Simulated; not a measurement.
# Barriers and T(E) in SiC/Mg, part 2 of 5

Is SiC/Mg a contact for electrons or for holes? The semiconductor is SiC zinc blende(111), undoped, with its far face capped by hydrogen, and the metal is Mg hcp(0001), with SiC wurtzite(0001) between them (whole bilayers). After relaxation the nearest pair at the metal is Mg–Si at 2.92 Å, at a slant. The common net has a side of 3.094 Å, which strains the semiconductor by -0.1 %, the layer between by +0.1 % and the metal by -3.0 %, against typed lattice constants near PBE's. The first steps treat the bulk crystals alone.

PBE DFT, plane waves, PAW files (the session's first sound run).

So far. Step 2 (Layer spacing of the electrode, 6 atoms, electrode SiC …): Little changed from the start: no atom moved by 0.005 Å and no cell edge by 0.1 %.

## Step 3: The strained electrode, 2 atoms, electrode Mg hcp(0001)

System of this step: Mg. The structure is hexagonal, space group P6_3/mmc (No. 194). Conventional cell: a = 3.094 Å, b = 3.094 Å, c = 5.299 Å, α = 90.00°, β = 90.00°, γ = 120.00°. Nearest to Mg lie 12 Mg at 3.09 to 3.20 Å.

The electrode is held to the junction's net and relaxed along the normal; its spacing is used for the ideal lead layers.

Input file input.yaml:

```yaml
crystal:
  lattice:
    - [3.094, 0.0, 0.0]
    - [-1.547, 2.6794825993, 0.0]
    - [0.0, 0.0, 5.2993316614]
  atoms:
    - { symbol: Mg, position: [0.0, 0.0, 0.0] }
    - { symbol: Mg, position: [0.3333333333, 0.6666666667, 0.5] }
kpoints:
  mp_grid: { grid: [12, 12, 6] }
scf:
  occupations: { method: fermi_dirac, width: 0.1 }
  max_iter: 150
hamiltonian:
  xc: pbe
relax:
  f_tol: 0.01
  max_steps: 40
  cell: { fix: [a, b, angles] }
```

The run is started by

```console
$ dft run input.yaml --threads 4 --pin off --max-ram 10240MiB --backend cpu --events-out ev --progress --plain --runs-dir out
```

Numbers of over 12 decimals in the logs are rounded to 6 here.

The log of the run:

```text
[...]
Crystal: 2 atoms, lattice volume = 43.933 Å³
Basis set: ecut = 420 eV, 869 PW (Γ), exchange–correlation on 48×48×72 points (8 copies of the dense FFT grid, shifted against one another)
Bands: 14, of which v1, the nominal top of the filled ones, is band 10 counted from 1 (9 counted from 0)
Symmetry: 24 space group operations
[...]
k-points: 76 of 864
[...]
SCF iter   1: F=—  HF=-3847.587148 eV  |F-HF|=—  |Δ(HF+E_count)|=         —  Δρ=7.49e-4  dr2=2.72e-4  ethr=1.77e-3  ⟨swp⟩=5.1  Hψ=5345  notcnv=0
[...]
SCF iter   6: F=-3847.586875 eV  HF=-3847.586875 eV  |F-HF|=2.66e-9  |Δ(HF+E_count)|=   1.15e-7  Δρ=3.99e-6  dr2=6.62e-9  ethr=5.00e-10  ⟨swp⟩=4.0  Hψ=3081  notcnv=0
SCF 1 converged in 6 iterations: F = -3847.586875 eV  dr2 = 6.62e-9
[...]
relax step   1: F+E_penalty+E_count = -3847.58687508 eV  Δ(F+E_penalty+E_count) = +0.000e0 eV  max|allowed force component| = 3.701e-17 eV/Å  Δτ_max = 0.0000 Å  P = +1.945 GPa  Ω = 43.933 Å³  fix = [a, b, alpha, beta, gamma]  reactions: a +3.279, b +3.279 GPa  (6 SCF iters, dr2 threshold 1.00e-7 eV, accepted)
Crystal: 2 atoms, lattice volume = 43.631 Å³
[...]
SCF iter   3: F=-3847.587937 eV  HF=-3847.587937 eV  |F-HF|=9.15e-8  |Δ(HF+E_count)|=   3.56e-6  Δρ=1.95e-5  dr2=1.81e-7  ethr=1.00e-9  ⟨swp⟩=4.0  Hψ=4135  notcnv=0
SCF 2 converged in 3 iterations: F = -3847.587937 eV  dr2 = 1.81e-7
relax step   2: F+E_penalty+E_count = -3847.58793700 eV  Δ(F+E_penalty+E_count) = -1.062e-3 eV  max|allowed force component| = 2.776e-17 eV/Å  Δτ_max = 0.0000 Å  P = +2.196 GPa  Ω = 43.631 Å³  energy of the carried Pulay correction = +6.625e-6 eV  fix = [a, b, alpha, beta, gamma]  reactions: a +3.488, b +3.488 GPa  (3 SCF iters, dr2 threshold 2.00e-7 eV, accepted)
Crystal: 2 atoms, lattice volume = 43.280 Å³
Basis set: ecut = 420 eV, 845 PW (Γ), exchange–correlation on 48×48×72 points (8 copies of the dense FFT grid, shifted against one another)
[...]
SCF iter   3: F=-3847.588274 eV  HF=-3847.588274 eV  |F-HF|=6.58e-10  |Δ(HF+E_count)|=   2.46e-6  Δρ=3.52e-6  dr2=4.45e-9  ethr=1.00e-9  ⟨swp⟩=4.0  Hψ=4131  notcnv=0
SCF 3 converged in 3 iterations: F = -3847.588274 eV  dr2 = 4.45e-9
relax step   3: F+E_penalty+E_count = -3847.58827389 eV  Δ(F+E_penalty+E_count) = -3.369e-4 eV  max|allowed force component| = 6.939e-18 eV/Å  Δτ_max = 0.0000 Å  P = +2.506 GPa  Ω = 43.280 Å³  energy of the carried Pulay correction = +1.438e-5 eV  fix = [a, b, alpha, beta, gamma]  reactions: a +3.705, b +3.705 GPa  (3 SCF iters, dr2 threshold 2.00e-7 eV, accepted)
[...]
relax step   4: F+E_penalty+E_count = -3847.58829550 eV  Δ(F+E_penalty+E_count) = -2.160e-5 eV  max|allowed force component| = 7.401e-17 eV/Å  Δτ_max = 0.0000 Å  P = +2.436 GPa  Ω = 43.358 Å³  energy of the carried Pulay correction = +1.267e-5 eV  fix = [a, b, alpha, beta, gamma]  reactions: a +3.660, b +3.660 GPa  (3 SCF iters, dr2 threshold 2.99e-8 eV, accepted)
[...]
SCF iter   4: F=-3847.588283 eV  HF=-3847.588283 eV  |F-HF|=5.91e-12  |Δ(HF+E_count)|=  1.41e-10  Δρ=1.21e-7  dr2=1.23e-12  ethr=1.00e-12  ⟨swp⟩=5.1  Hψ=3900  notcnv=0
SCF 5 converged in 4 iterations: F = -3847.588283 eV  dr2 = 1.23e-12
relax step   5: F+E_penalty+E_count = -3847.58828271 eV  Δ(F+E_penalty+E_count) = +1.279e-5 eV  max|allowed force component| = 7.401e-17 eV/Å  Δτ_max = 0.0000 Å  P = +2.436 GPa  Ω = 43.358 Å³  fix = [a, b, alpha, beta, gamma]  reactions: a +3.660, b +3.660 GPa  stress off target by 1.15e-2 GPa on what of the cell is left free  SCF on the basis re-selected at this cell (its energy is not comparable with the rows above)  (4 SCF iters)
[...]
SCF converged after 4 iterations
Free energy (F): -3847.588283 eV
[...]
Internal energy: -3847.558809 eV  (E = F + TS)
E sigma→0 (E₀):  -3847.573546 eV
Entropy (-TS):   -0.029474 eV (-14.737 meV/atom)
Fermi energy:    6.135243 eV
[...]
--- Stress (GPa, compression-positive) ---
        3.660228       0.000000       0.000000
        0.000000       3.660228       0.000000
        0.000000       0.000000      -0.011466
  P = ⅓ Tr σ = 2.4363 GPa (24.363 kbar)
--- Relaxed structure (4 steps of the walk, 4 accepted, 1 SCFs on fresh bases) ---
[...]
cell:  # Å, volume = 43.3576 Å³
    - [3.094000, 0, 0.0]
    - [-1.547000, 2.679483, 0.0]
    - [0.0, 0.0, 5.229904]
  atoms:
    - { symbol: Mg, position: [9.251858539620032e-18, -5.0885221963063393e-17, 0.0] }
    - { symbol: Mg, position: [0.333333, 0.666667, 0.500000] }
```

The job ended after 2.4 s (4 threads of Arm Neoverse V1, shared host; peak memory 0.32 GiB).

The steps of the relaxation:

```csv
step,energy less that of the first step (eV),largest force component (eV/Å),pressure (GPa),volume (Å³)
1,0.0000,0.0000,1.95,43.93
2,-0.0011,0.0000,2.20,43.63
3,-0.0014,0.0000,2.51,43.28
4,-0.0014,0.0000,2.44,43.36
5*,-0.0014,0.0000,2.44,43.36
```

Relaxation steps marked * repeat the geometry before them on a plane-wave basis chosen anew for their cell, so energy and pressure can jump there.

Forces are held to the 24 operations that the run works with; a distortion that breaks them can't arise in this run.

```csv
"conventional cell, symmetrised",before,after,change
a (Å),3.094,3.094,-0.0 %
b (Å),3.094,3.094,-0.0 %
c (Å),5.299,5.230,-1.3 %
volume (Å³/atom),21.97,21.68,-1.3 %
```

Final coordinates:

```xyz
2
Lattice="3.0940 0.0000 0.0000 -1.5470 2.6795 0.0000 0.0000 0.0000 5.2299" Properties=species:S:1:pos:R:3 pbc="T T T"
Mg    0.0000    0.0000    0.0000
Mg    0.0000    1.7863    2.6150
```

Numbers from this step:

```yaml
free_energy: -3847.5883 eV
fermi_energy: 6.135 eV
pressure: 2.436 GPa
```

## Step 4: Relaxation

System of this step: SiC/Mg. The cell holds 20 atoms: 7 C, 7 Si, 5 Mg and 1 H. Cell: a = 3.094 Å, b = 3.094 Å, c = 44.281 Å, α = 90.0°, β = 90.0°, γ = 120.0°. Vacuum lies along c.

The bonds at the contact set its dipole, and with it the barrier heights, so the interface is relaxed first in a short slab. The dipole correction removes the field between the unlike outer faces.

Input file input.yaml:

```yaml
crystal:
  lattice:
    - [3.094, 0.0, 0.0]
    - [-1.547, 2.6794825993, 0.0]
    - [0.0, 0.0, 44.2813150555]
  atoms:
    - { symbol: C, position: [0.0, 0.0, 0.1806631079] }
    - { symbol: Si, position: [0.33333333, 0.66666667, 0.1949500696] }
    - { symbol: C, position: [0.33333333, 0.66666667, 0.2378109547] }
    - { symbol: Si, position: [0.66666667, 0.33333333, 0.2520979164] }
    - { symbol: C, position: [0.66666667, 0.33333333, 0.2949588015] }
    - { symbol: Si, position: [0.0, 0.0, 0.3092457632] }
    - { symbol: C, position: [0.0, 0.0, 0.3526049091] }
    - { symbol: Si, position: [0.33333333, 0.66666667, 0.366675063] }
    - { symbol: C, position: [0.33333333, 0.66666667, 0.4098006566] }
    - { symbol: Si, position: [0.0, 0.0, 0.4238708104] }
    - { symbol: C, position: [0.0, 0.0, 0.466996404] }
    - { symbol: Si, position: [0.33333333, 0.66666667, 0.4810665579] }
    - { symbol: C, position: [0.33333333, 0.66666667, 0.5241921515] }
    - { symbol: Si, position: [0.0, 0.0, 0.5382623053] }
    - { symbol: Mg, position: [0.33333333, 0.66666667, 0.5799884602] }
    - { symbol: Mg, position: [0.0, 0.0, 0.6398255681] }
    - { symbol: Mg, position: [0.33333333, 0.66666667, 0.6996626761] }
    - { symbol: Mg, position: [0.0, 0.0, 0.7594997841] }
    - { symbol: Mg, position: [0.33333333, 0.66666667, 0.8193368921] }
    - { symbol: H, position: [0.0, 0.0, 0.1558219306] }
kpoints:
  mp_grid: { grid: [8, 8, 1] }
scf:
  occupations: { method: fermi_dirac, width: 0.1 }
  max_iter: 150
hamiltonian:
  xc: pbe
efield:
  axis: 3
  dipole_correction: true
relax:
  f_tol: 0.04
  max_steps: 60
output:
  forces: true
```

The log of the run:

```text
[...]
Crystal: 20 atoms, lattice volume = 367.106 Å³
Basis set: ecut = 420 eV, 7119 PW (Γ), exchange–correlation on 48×48×600 points (8 copies of the dense FFT grid, shifted against one another)
Bands: 74, of which v1, the nominal top of the filled ones, is band 54 counted from 1 (53 counted from 0)
Symmetry: 6 space group operations
[...]
k-points: 10 of 64 (time reversal used)
[...]
SCF iter   1: F=—  HF=-15843.913786 eV  |F-HF|=—  |Δ(HF+E_count)|=         —  Δρ=4.45e-3  dr2=5.62e0  ethr=1.77e-3  p=-0.075 e·Å  D=-3.69e-2 V/Å  ΔV_dip=1.63 eV  dr2_dipole=1.27e0  V_vac-E_F(+/−)=3.56/1.92 eV  ⟨swp⟩=12.4  Hψ=4494  notcnv=0  defer=21
efield: sawtooth ramp at fractional position 0.9376 (placed from the atoms, in the widest stretch of the axis that holds none; the zero of the levels goes with the place), width 0.1000; the density the first Hamiltonian is built on has a dipole p = -0.075 e·Å; the dipole correction subtracts the counter field D = -3.69e-2 V/Å, which shifts the + side's vacuum level by +1.63 eV against the − side's; the planar-averaged density in the ramp window peaks in size at 1.4e-4 e/Å³
[...]
SCF iter   2: F=—  HF=-15843.848133 eV  |F-HF|=—  |Δ(HF+E_count)|=   6.57e-2  Δρ=4.56e-3  dr2=4.15e-1  ethr=1.77e-3  p=-0.008 e·Å  D=-3.75e-3 V/Å  ΔV_dip=0.17 eV  dr2_dipole=4.12e-3  V_vac-E_F(+/−)=3.69/3.53 eV  ⟨swp⟩=2.8  Hψ=1031  notcnv=0  defer=69
[...]
SCF iter   7: F=-15843.776420 eV  HF=-15843.776423 eV  |F-HF|=2.79e-6  |Δ(HF+E_count)|=   7.37e-7  Δρ=3.10e-5  dr2=6.47e-6  ethr=3.74e-8  p=-0.054 e·Å  D=-2.67e-2 V/Å  ΔV_dip=1.18 eV  dr2_dipole=5.22e-7  V_vac-E_F(+/−)=3.64/2.46 eV  ⟨swp⟩=5.0  Hψ=2314  notcnv=0
WARN: efield: at this solve's end the planar-averaged density reaches 6.10e-5 e/Å³ inside the ramp window [0.9150, 0.0602] (bound 1e-5 e/Å³); the window's nearer edge stands 4.24 Å from this solve's nearest atom along the axis. Its work functions, free energy, forces, stress, dipole, levels and responses can be off, and this figure does not tell by how much. A short vacuum, a low `basis.ecutwfc` or `basis.ecutrho_ratio` and negative occupations (`scf.occupations.method`) can put density there. See the manual's quickstart, § The vacuum guard
SCF 1 converged in 7 iterations: F = -15843.776420 eV  dr2 = 6.47e-6
[...]
relax step   1: F+E_penalty+E_count = -15843.77642024 eV  Δ(F+E_penalty+E_count) = +0.000e0 eV  max|allowed force component| = 1.797e0 eV/Å  Δτ_max = 0.0000 Å  (7 SCF iters, dr2 threshold 4.00e-5 eV, accepted)
[...]
SCF iter   1: F=—  HF=-15844.085667 eV  |F-HF|=—  |Δ(HF+E_count)|=         —  Δρ=4.95e-3  dr2=2.50e-1  ethr=2.45e-4  p=-0.054 e·Å  D=-2.67e-2 V/Å  ΔV_dip=1.18 eV  dr2_dipole=2.08e-4  V_vac-E_F(+/−)=3.63/2.45 eV  ⟨swp⟩=1.4  Hψ=2871  notcnv=0  defer=72
efield: sawtooth ramp at fractional position 0.9376 (handed on by an earlier solve), width 0.1000; the density the first Hamiltonian is built on has a dipole p = -0.054 e·Å; the dipole correction subtracts the counter field D = -2.67e-2 V/Å, which shifts the + side's vacuum level by +1.18 eV against the − side's; the planar-averaged density in the ramp window peaks in size at 5.7e-5 e/Å³
[...]
SCF iter   2: F=—  HF=-15844.068910 eV  |F-HF|=—  |Δ(HF+E_count)|=   1.68e-2  Δρ=2.62e-3  dr2=8.58e-2  ethr=2.34e-4  p=-0.082 e·Å  D=-4.02e-2 V/Å  ΔV_dip=1.78 eV  dr2_dipole=1.73e-3  V_vac-E_F(+/−)=3.63/1.85 eV  ⟨swp⟩=2.8  Hψ=1118  notcnv=0  defer=72
[...]
SCF iter   7: F=-15844.048491 eV  HF=-15844.048501 eV  |F-HF|=1.09e-5  |Δ(HF+E_count)|=   6.80e-6  Δρ=3.74e-5  dr2=1.12e-5  ethr=9.35e-8  p=-0.061 e·Å  D=-3.01e-2 V/Å  ΔV_dip=1.33 eV  dr2_dipole=2.10e-6  V_vac-E_F(+/−)=3.64/2.31 eV  ⟨swp⟩=3.0  Hψ=2586  notcnv=0
[...]
SCF 2 converged in 7 iterations: F = -15844.048491 eV  dr2 = 1.12e-5
[...]
relax step   2: F+E_penalty+E_count = -15844.04849054 eV  Δ(F+E_penalty+E_count) = -2.721e-1 eV  max|allowed force component| = 8.939e-1 eV/Å  Δτ_max = 0.1707 Å  (7 SCF iters, dr2 threshold 1.00e-4 eV, accepted)
SCF iter   1: F=—  HF=-15844.200384 eV  |F-HF|=—  |Δ(HF+E_count)|=         —  Δρ=5.43e-3  dr2=2.51e-1  ethr=2.56e-3  p=-0.061 e·Å  D=-3.01e-2 V/Å  ΔV_dip=1.33 eV  dr2_dipole=5.31e-4  V_vac-E_F(+/−)=3.63/2.29 eV  ⟨swp⟩=4.9  Hψ=1961  notcnv=0  defer=59
[...]
SCF iter   7: F=-15844.160154 eV  HF=-15844.160171 eV  |F-HF|=1.68e-5  |Δ(HF+E_count)|=   6.10e-6  Δρ=3.55e-5  dr2=1.69e-5  ethr=4.67e-8  p=-0.059 e·Å  D=-2.90e-2 V/Å  ΔV_dip=1.28 eV  dr2_dipole=2.60e-6  V_vac-E_F(+/−)=3.63/2.35 eV  ⟨swp⟩=3.2  Hψ=2494  notcnv=0
[...]
SCF 3 converged in 7 iterations: F = -15844.160154 eV  dr2 = 1.69e-5
relax step   3: F+E_penalty+E_count = -15844.16015437 eV  Δ(F+E_penalty+E_count) = -1.117e-1 eV  max|allowed force component| = 9.052e-2 eV/Å  Δτ_max = 0.1925 Å  (7 SCF iters, dr2 threshold 4.99e-5 eV, accepted)
SCF iter   1: F=—  HF=-15844.186802 eV  |F-HF|=—  |Δ(HF+E_count)|=         —  Δρ=4.41e-3  dr2=1.60e-1  ethr=1.63e-3  p=-0.059 e·Å  D=-2.90e-2 V/Å  ΔV_dip=1.28 eV  dr2_dipole=4.47e-3  V_vac-E_F(+/−)=3.61/2.33 eV  ⟨swp⟩=6.1  Hψ=2027  notcnv=0  defer=68
[...]
SCF iter  10: F=-15844.169439 eV  HF=-15844.169439 eV  |F-HF|=1.10e-9  |Δ(HF+E_count)|=   5.43e-8  Δρ=2.04e-6  dr2=3.04e-8  ethr=9.35e-11  p=-0.057 e·Å  D=-2.82e-2 V/Å  ΔV_dip=1.25 eV  dr2_dipole=4.29e-10  V_vac-E_F(+/−)=3.61/2.37 eV  ⟨swp⟩=5.0  Hψ=2324  notcnv=0
[...]
SCF 4 converged in 10 iterations: F = -15844.169439 eV  dr2 = 3.04e-8
relax step   4: F+E_penalty+E_count = -15844.16943870 eV  Δ(F+E_penalty+E_count) = -9.284e-3 eV  max|allowed force component| = 3.208e-2 eV/Å  Δτ_max = 0.1214 Å  (10 SCF iters, accepted)
SCF converged after 10 iterations
Free energy (F): -15844.169439 eV
[...]
Internal energy: -15844.079201 eV  (E = F + TS)
E sigma→0 (E₀):  -15844.124320 eV
Entropy (-TS):   -0.090237 eV (-4.512 meV/atom)
Fermi energy:    5.370299 eV
Dipole field:    D = -0.028182 V/Å  (p = -0.057173 e·Å, saw-weighted, corrected)
Work function:   Φ+ = 3.6136 eV (in doubt: plateau slope 1.0e-2 eV/Å)   Φ− = 2.3671 eV
Levels:          The Fermi level and band energies are counted from a zero that moves with the ramp; work functions are not
Vacuum region:   at the solve's end the planar-averaged density reaches 9.40e-5 e/Å³ inside the ramp window [0.9150, 0.0602] (bound 1e-5 e/Å³)
[...]
--- Forces (eV/Å), atoms counted from 1 ---
  atom   1  C      0.00000000    -0.00000000    -0.03208198
  atom   2  Si    -0.00000000     0.00000000     0.00824693
  atom   3  C      0.00000000    -0.00000000    -0.00217254
  atom   4  Si     0.00000000     0.00000000     0.00457982
  atom   5  C      0.00000000    -0.00000000    -0.01315373
  atom   6  Si     0.00000000     0.00000000     0.00213878
  atom   7  C      0.00000000    -0.00000000    -0.00166773
  atom   8  Si     0.00000000     0.00000000     0.01023316
  atom   9  C      0.00000000     0.00000000    -0.01096985
  atom  10  Si     0.00000000    -0.00000000     0.00720651
  atom  11  C      0.00000000    -0.00000000    -0.01443714
  atom  12  Si     0.00000000     0.00000000     0.00307831
  atom  13  C      0.00000000     0.00000000     0.02141919
  atom  14  Si     0.00000000    -0.00000000    -0.00107257
  atom  15  Mg     0.00000000     0.00000000    -0.00458473
  atom  16  Mg     0.00000000     0.00000000    -0.00394368
  atom  17  Mg     0.00000000    -0.00000000     0.00222853
  atom  18  Mg     0.00000000     0.00000000     0.00005375
  atom  19  Mg     0.00000000    -0.00000000     0.01137898
  atom  20  H      0.00000000     0.00000000     0.01349974
  max |Σ_I F_I| component: 2.03e-5 eV/Å
--- Relaxed structure (4 steps of the walk, 4 accepted, 0 SCFs on fresh bases) ---
  F+E_penalty+E_count = -15844.16943870 eV   max|allowed force component| = 3.208e-2 eV/Å
  atoms:
    - { symbol: C, position: [-5.955229299361511e-17, 1.3045120299463221e-17, 0.179469] }
    - { symbol: Si, position: [0.333333, 0.666667, 0.192922] }
    - { symbol: C, position: [0.333333, 0.666667, 0.235717] }
    - { symbol: Si, position: [0.666667, 0.333333, 0.250001] }
    - { symbol: C, position: [0.666667, 0.333333, 0.292835] }
    - { symbol: Si, position: [-6.139556731804849e-17, 1.3045120299463212e-17, 0.307047] }
    - { symbol: C, position: [-6.234871187797158e-17, 1.304512029946321e-17, 0.349887] }
    - { symbol: Si, position: [0.333333, 0.666667, 0.364192] }
    - { symbol: C, position: [0.333333, 0.666667, 0.407178] }
    - { symbol: Si, position: [-6.17705333058247e-17, 1.3045120299463207e-17, 0.421468] }
    - { symbol: C, position: [-6.201562169143789e-17, 1.304512029946321e-17, 0.464460] }
    - { symbol: Si, position: [0.333333, 0.666667, 0.478728] }
    - { symbol: C, position: [0.333333, 0.666667, 0.521801] }
    - { symbol: Si, position: [-6.024516885929283e-17, 1.3045120299463202e-17, 0.536691] }
    - { symbol: Mg, position: [0.333333, 0.666667, 0.588996] }
    - { symbol: Mg, position: [-4.2803586079531523e-17, 1.3045120299463216e-17, 0.647760] }
    - { symbol: Mg, position: [0.333333, 0.666667, 0.705936] }
    - { symbol: Mg, position: [-4.851880102154845e-17, 1.3045120299463216e-17, 0.764319] }
    - { symbol: Mg, position: [0.333333, 0.666667, 0.823444] }
    - { symbol: H, position: [-5.982098643734439e-17, 1.304512029946322e-17, 0.154481] }
```

The job ended after 24 s (4 threads; peak memory 0.92 GiB; 95 s of CPU time).

The steps of the relaxation:

```csv
step,energy less that of the first step (eV),largest force component (eV/Å)
1,0.0000,1.7974
2,-0.2721,0.8939
3,-0.3837,0.0905
4,-0.3930,0.0321
```

Forces are held to the 6 operations that the run works with; a distortion that breaks them can't arise in this run.

The atoms that moved most (Å):

```csv
atom,dx,dy,dz,length
Mg15,0.000,0.000,0.399,0.399
Mg16,0.000,0.000,0.351,0.351
Mg17,0.000,0.000,0.278,0.278
Mg18,0.000,0.000,0.213,0.213
Mg19,0.000,0.000,0.182,0.182
C7,0.000,0.000,-0.120,0.120
C9,0.000,0.000,-0.116,0.116
C11,0.000,0.000,-0.112,0.112
```

The relaxed structure:

```cif
data_structure
_symmetry_space_group_name_H-M 'P 1'
_symmetry_Int_Tables_number 1
_cell_length_a 3.0940
_cell_length_b 3.0940
_cell_length_c 44.2813
_cell_angle_alpha 90.000
_cell_angle_beta 90.000
_cell_angle_gamma 120.000
_cell_volume 367.11
loop_
_atom_site_label
_atom_site_type_symbol
_atom_site_fract_x
_atom_site_fract_y
_atom_site_fract_z
_atom_site_occupancy
C1 C 0.00000 0.00000 0.17947 1
Si2 Si 0.33333 0.66667 0.19292 1
C3 C 0.33333 0.66667 0.23572 1
Si4 Si 0.66667 0.33333 0.25000 1
C5 C 0.66667 0.33333 0.29283 1
Si6 Si 0.00000 0.00000 0.30705 1
C7 C 0.00000 0.00000 0.34989 1
Si8 Si 0.33333 0.66667 0.36419 1
C9 C 0.33333 0.66667 0.40718 1
Si10 Si 0.00000 0.00000 0.42147 1
C11 C 0.00000 0.00000 0.46446 1
Si12 Si 0.33333 0.66667 0.47873 1
C13 C 0.33333 0.66667 0.52180 1
Si14 Si 0.00000 0.00000 0.53669 1
Mg15 Mg 0.33333 0.66667 0.58900 1
Mg16 Mg 0.00000 0.00000 0.64776 1
Mg17 Mg 0.33333 0.66667 0.70594 1
Mg18 Mg 0.00000 0.00000 0.76432 1
Mg19 Mg 0.33333 0.66667 0.82344 1
H20 H 0.00000 0.00000 0.15448 1
```

Numbers from this step:

| Quantity | Value |
| --- | --- |
| free energy | -15844.1694 eV |
| Fermi energy | 5.370 eV |

The largest force component on a free atom ends at 0.032 eV/Å. At one or more of this run's solves the program warned of density in the dipole ramp over its bound, where dipole, forces and levels can be off.

(Continued in part 3 of 5.)

[Logs are printed without paths, hosts, clocks, repeated set-up lines and the standing remarks that a program may print on its own settings, such as how far it seeks lower states.]

[Hosts, paths, dates, database ids (printed as entryN), source tags and the programs' standing remarks are cut or masked in the printed files.]
